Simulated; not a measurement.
# Simulated STM of Ni(110) with every third atom of each close-packed row removed, part 3 of 5

What would an STM show on Ni(110) with every third atom of each close-packed row removed at several biases?

Plane-wave DFT, PBE-D3(BJ), built-in PAW (the session's first sound run).

So far, work function, upper face (eV): step 2 (relaxing the slab) 4.46; step 3 (images and spectra) 4.46.

## (4) Another functional: hamiltonian.xc = "rpbe"

This step: plane-wave DFT, RPBE, built-in PAW; Tersoff-Hamann images, but for the change named below.

The geometry is kept and the functional is RPBE; other changes against the main runs: but for the change named below files and no dispersion term, which doesn't act on the electrons.

input.yaml reads:

```yaml
crystal:
  lattice:
    - [3.52, 0.0, 0.0]
    - [0.0, 7.4670476093, 0.0]
    - [0.0, 0.0, 21.9780317396]
  atoms:
    - { symbol: Ni, position: [0.0, 1.7e-09, 0.3867498282], spin: 0.7 }
    - { symbol: Ni, position: [0.0, 0.3333333317, 0.3867498282], spin: 0.7 }
    - { symbol: Ni, position: [0.0, 0.6666666667, 0.3867498282], spin: 0.7 }
    - { symbol: Ni, position: [0.5, 0.1666666667, 0.4433749141], spin: 0.7 }
    - { symbol: Ni, position: [0.5, 0.5000000017, 0.4433749141], spin: 0.7 }
    - { symbol: Ni, position: [0.5, 0.8333333317, 0.4433749141], spin: 0.7 }
    - { symbol: Ni, position: [0.0, -0.0016370614, 0.4974990542], spin: 0.7 }
    - { symbol: Ni, position: [0.0, 0.3349703948, 0.4974990542], spin: 0.7 }
    - { symbol: Ni, position: [0.0, 0.6666666667, 0.5005356756], spin: 0.7 }
    - { symbol: Ni, position: [0.5, 0.1666666667, 0.5561528876], spin: 0.7 }
    - { symbol: Ni, position: [0.5, 0.5015453676, 0.5552853696], spin: 0.7 }
    - { symbol: Ni, position: [0.5, 0.8317879657, 0.5552853696], spin: 0.7 }
    - { symbol: Ni, position: [0.0, 0.0024470241, 0.6048822674], spin: 0.7 }
    - { symbol: Ni, position: [0.0, 0.3308863092, 0.6048822674], spin: 0.7 }
magnetization:
  spin_polarized: true
kpoints:
  mp_grid: { grid: [18, 8, 1] }
hamiltonian:
  xc: rpbe
scf:
  occupations: { method: fermi_dirac, width: 0.05 }
  convergence: { dr2_threshold: 1.0e-09 }
  n_extra_bands: 28
efield:
  axis: 3
  dipole_correction: true
  ramp_position: 0.97
  ramp_width: 0.06
output:
  band_densities: [{ e_range: [-1.0, 0] }, { e_range: [0, 1.0] }]
  write_potential: true
  write_density: true
  volumetric_format: npy
```

Launch:

```bash
$ dft run input.yaml --threads 4 --pin off --max-ram 12288MiB --backend cpu --events-out ev --progress --plain --runs-dir out
```

Numbers of over 12 decimals in the logs are rounded to 6 here.

The program printed:

```text
[...]
Crystal: 14 atoms, lattice volume = 577.671 Å³
Basis set: ecut = 420 eV, 11319 PW (Γ)
Bands: 154, of which v1, the nominal top of the filled ones, is band 126 counted from 1 (125 counted from 0)
Symmetry: 4 space group operations
k-points: 50 of 144
[...]
Starting moments: Σ|m| = 9.8 μB on 14 of 14 sites
[...]
SCF iter   1: F=—  HF=-81805.098663 eV  |F-HF|=—  |Δ(HF+E_count)|=         —  Δρ=2.87e-2 (↑2.87e-2 ↓2.81e-2)  dr2=1.55e1  dr2_m=3.47e0  M=12.415 μB ∫|m|=12.941 μB  β_m=1.00  ethr=3.10e-3  p=0.000 e·Å  D=6.05e-7 V/Å  ΔV_dip=-0.00 eV  dr2_dipole=1.74e-5  V_vac-E_F(+/−)=6.86/6.86 eV  ⟨swp⟩=9.3  Hψ=75889  notcnv=0  defer=678
[...]
SCF iter  21: F=-81819.152696 eV  HF=-81819.152696 eV  |F-HF|=6.26e-10  |Δ(HF+E_count)|=  7.86e-10  Δρ=3.12e-7 (↑1.39e-7 ↓3.12e-7)  dr2=8.08e-10  dr2_m=7.79e-11  M=10.122 μB ∫|m|=11.581 μB  ethr=1.00e-12  p=0.000 e·Å  D=1.32e-4 V/Å  ΔV_dip=-0.00 eV  dr2_dipole=4.78e-11  V_vac-E_F(+/−)=4.29/4.29 eV  ⟨swp⟩=14.3  Hψ=72268  notcnv=0
SCF 1 converged in 21 iterations: F = -81819.152696 eV  dr2 = 8.08e-10
[...]
SCF converged after 21 iterations
Magnetization: 10.1223 μB (131.0612 up, 120.9388 down)
Absolute magnetization: 11.5917 μB (∫|ρ↑−ρ↓|, with the PAW one-centre terms)
[...]
Per-site moments (μB) at R_I (Å): [(0.795357, 1.004058), (0.795357, 1.004058), (0.823617, 1.026719), (0.713964, 1.018130), (0.709102, 1.013033), (0.709102, 1.013033), (0.746920, 0.973611), (0.746920, 0.973611), (0.731845, 1.015933), (0.683398, 0.988989), (0.738904, 1.002781), (0.738904, 1.002781), (0.843022, 0.973611), (0.843022, 0.973611)]
Free energy (F): -81819.152696 eV
[...]
Internal energy: -81818.934342 eV  (E = F + TS)
E sigma→0 (E₀):  -81819.043519 eV
Entropy (-TS):   -0.218354 eV (-15.597 meV/atom)
Fermi energy:    1.720384 eV
Dipole field:    D = 0.000126 V/Å  (p = 0.000403 e·Å, saw-weighted, corrected)
Work function:   Φ+ = 4.2897 eV   Φ− = 4.2925 eV
[...]
--- Band table (eV; the first three rows and the last of 100) ---
  k-point 0 ↑: bands = [... 122 lower, 0.9594, 1.0086, 1.0282, 1.0416, 1.0806, 1.1107, 1.1129, 1.1492, ... 24 higher]
  k-point 1 ↑: bands = [... 122 lower, 0.9642, 1.0073, 1.0557, 1.0609, 1.0960, 1.1169, 1.2034, 1.2270, ... 24 higher]
  k-point 2 ↑: bands = [... 122 lower, 0.9833, 1.0284, 1.0305, 1.0436, 1.0762, 1.0918, 1.2339, 1.2388, ... 24 higher]
  k-point 49 ↓: bands = [... 122 lower, 1.8761, 1.9345, 1.9383, 1.9746, 1.9746, 2.0397, 2.0452, 2.1568, ... 24 higher]
--- Band densities, each state counted as filled ---
  window                                       electrons  max residual (eV)  cut levels
  e_range: [-1, 0]                 15.673611 + 21.347222             4.3e-6           0
  e_range: [0, 1]                   2.222222 + 11.097222             4.1e-4           0
```

Elapsed: 13 min, on 4 threads of Arm Neoverse V2, shared host; peak memory 8.4 GiB; 50 min of CPU time.

This step gave:

```yaml
energy_at_zero_smearing: -81819.0435 eV
total_moment: 10.12 μB
work_function_upper_face: 4.290 eV
dipole_along_the_normal: 4.03e-4 e·Å
decay_constant_at_minus_1_v: 1.143 Å⁻¹
decay_constant_at_plus_1_v: 1.060 Å⁻¹
```

Tip height over the top atom over a1 and a2. Constant current at the density 2.279e-04 e/Å^3, sample bias -1 V.

Ten even steps from '_' (2.45 Å) to '@' (3.24 Å):
```
%%%%%%%%%%%%%%######################%%%%%%%%%%%%
%%%%%%%%##########**************##########%%%%%%
########**********++++++++++++++**********######
******++++++++++++==============++++++++++++****
==============----------------------============
----::::::::::::::::..........::::::::::::::::--
..............______________________............
________________________________________________
________________________________________________
................................................
--------------::::::::::::::::::::::------------
++++++++==========--------------==========++++++
************++++++++++======++++++++++**********
############************++************##########
%%%%%%%%%%##########**********##########%%%%%%%%
@@@@@@%%%%%%%%%%##################%%%%%%%%%%@@@@
@@@@@@@@@@%%%%%%%%%%##########%%%%%%%%%%@@@@@@@@
@@@@@@@@@@@@%%%%%%%%%%######%%%%%%%%%%@@@@@@@@@@
@@@@@@@@@@@@@@%%%%%%%%######%%%%%%%%@@@@@@@@@@@@
@@@@@@@@@@@@@@%%%%%%%%######%%%%%%%%@@@@@@@@@@@@
@@@@@@@@@@@@@@%%%%%%%%######%%%%%%%%@@@@@@@@@@@@
@@@@@@@@@@@@@@%%%%%%%%######%%%%%%%%@@@@@@@@@@@@
@@@@@@@@@@@@@@%%%%%%%%######%%%%%%%%@@@@@@@@@@@@
@@@@@@@@@@@@%%%%%%%%##########%%%%%%%%@@@@@@@@@@
@@@@@@@@@@%%%%%%%%##############%%%%%%%%@@@@@@@@
```
Columns: a1 from 0 to 0.958; rows upwards: a2 from 0 to 0.96.

Tip height over the top atom over a1 and a2. Constant current at the density 2.409e-04 e/Å^3, sample bias -1 V, tip polarisation 0.4 along the up spin.

Values in Å, 12 rows by 16 columns, each cell a mean:
```
3.14 3.13 3.11 3.09 3.06 3.03 3.00 2.99 2.98 2.99 3.02 3.04 3.08 3.10 3.12 3.13
2.97 2.96 2.95 2.93 2.90 2.87 2.84 2.83 2.82 2.83 2.85 2.88 2.91 2.93 2.96 2.97
2.71 2.71 2.69 2.67 2.65 2.63 2.61 2.59 2.59 2.60 2.61 2.63 2.66 2.68 2.70 2.71
2.48 2.48 2.47 2.46 2.44 2.43 2.42 2.41 2.41 2.41 2.42 2.43 2.45 2.46 2.47 2.48
2.57 2.57 2.55 2.54 2.52 2.50 2.49 2.48 2.48 2.48 2.49 2.51 2.53 2.54 2.56 2.57
2.85 2.84 2.82 2.80 2.78 2.75 2.73 2.71 2.71 2.71 2.74 2.76 2.79 2.81 2.83 2.84
3.06 3.06 3.04 3.02 2.99 2.96 2.93 2.91 2.91 2.92 2.94 2.97 3.00 3.02 3.05 3.06
3.18 3.18 3.16 3.14 3.11 3.08 3.05 3.03 3.03 3.04 3.06 3.09 3.12 3.15 3.17 3.18
3.24 3.23 3.21 3.19 3.16 3.13 3.10 3.08 3.08 3.09 3.11 3.14 3.17 3.20 3.22 3.23
3.25 3.24 3.22 3.20 3.17 3.14 3.11 3.09 3.08 3.09 3.12 3.15 3.18 3.21 3.23 3.24
3.25 3.24 3.22 3.20 3.17 3.14 3.11 3.09 3.08 3.09 3.12 3.15 3.18 3.21 3.23 3.24
3.22 3.21 3.20 3.18 3.14 3.12 3.09 3.07 3.06 3.07 3.10 3.12 3.16 3.18 3.21 3.22
```
Columns: a1 from 0 to 0.958; rows upwards: a2 from 0 to 0.96.

Tip height over the top atom over a1 and a2. Constant current at the density 3.125e-04 e/Å^3, sample bias +1 V.

Values in Å, 12 rows by 16 columns, each cell a mean:
```
3.14 3.14 3.12 3.10 3.08 3.05 3.03 3.01 3.01 3.02 3.04 3.06 3.09 3.11 3.13 3.14
2.98 2.98 2.96 2.95 2.92 2.90 2.88 2.87 2.86 2.87 2.89 2.91 2.93 2.95 2.97 2.98
2.73 2.73 2.72 2.71 2.69 2.68 2.66 2.65 2.65 2.65 2.67 2.68 2.70 2.71 2.73 2.73
2.53 2.53 2.52 2.52 2.51 2.50 2.50 2.49 2.49 2.49 2.50 2.50 2.51 2.52 2.53 2.53
2.61 2.60 2.60 2.59 2.58 2.57 2.56 2.55 2.55 2.55 2.56 2.57 2.58 2.59 2.60 2.61
2.86 2.86 2.85 2.83 2.81 2.79 2.77 2.76 2.76 2.76 2.78 2.79 2.82 2.83 2.85 2.86
3.07 3.07 3.05 3.03 3.01 2.98 2.96 2.95 2.94 2.95 2.97 2.99 3.02 3.04 3.06 3.07
3.18 3.18 3.16 3.14 3.12 3.09 3.06 3.05 3.04 3.05 3.07 3.10 3.13 3.15 3.17 3.18
3.21 3.21 3.19 3.17 3.14 3.12 3.09 3.08 3.07 3.08 3.10 3.13 3.16 3.18 3.20 3.21
3.21 3.20 3.19 3.17 3.14 3.11 3.09 3.07 3.07 3.07 3.10 3.12 3.15 3.17 3.20 3.21
3.21 3.21 3.19 3.17 3.14 3.12 3.09 3.07 3.07 3.08 3.10 3.12 3.15 3.18 3.20 3.21
3.21 3.20 3.19 3.17 3.14 3.12 3.09 3.07 3.07 3.08 3.10 3.12 3.15 3.17 3.19 3.20
```
Columns: a1 from 0 to 0.958; rows upwards: a2 from 0 to 0.96.

Tip height over the top atom over a1 and a2. Constant current at the density 2.660e-04 e/Å^3, sample bias +1 V, tip polarisation 0.4 along the up spin.

Ten even steps from '0' (2.53 Å) to '9' (3.20 Å):
```
999998888777777788889999
888888777777777777788888
777777766666666666777777
666665555554445555556666
444444433333333333444444
222222222222122222222222
111111000000000000011111
000000000000000000000000
000000000000000000000000
111111111111111111111111
333333322222222222333333
555554444443334444445555
666666655555555555666666
888777776666666667777788
998888887777777778888889
999999888877777888899999
999999988888888888999999
999999988888888888999999
999999988887778888999999
999999888877777888899999
999999888877777888899999
999999888887778888899999
999999988888788888999999
999999988888888888999999
999999988887778888999999
```
Columns: a1 from 0 to 0.958; rows upwards: a2 from 0 to 0.96.

The work function comes to 4.29 eV, -0.17 eV from the first level.

(Part 3 of 5 ends here.)

[Logs are printed without paths, hosts, clocks, repeated set-up lines and the standing remarks that a program may print on its own settings, such as how far it seeks lower states.]

[Hosts, paths, dates, database ids (printed as entryN), source tags and the programs' standing remarks are cut or masked in the printed files.]
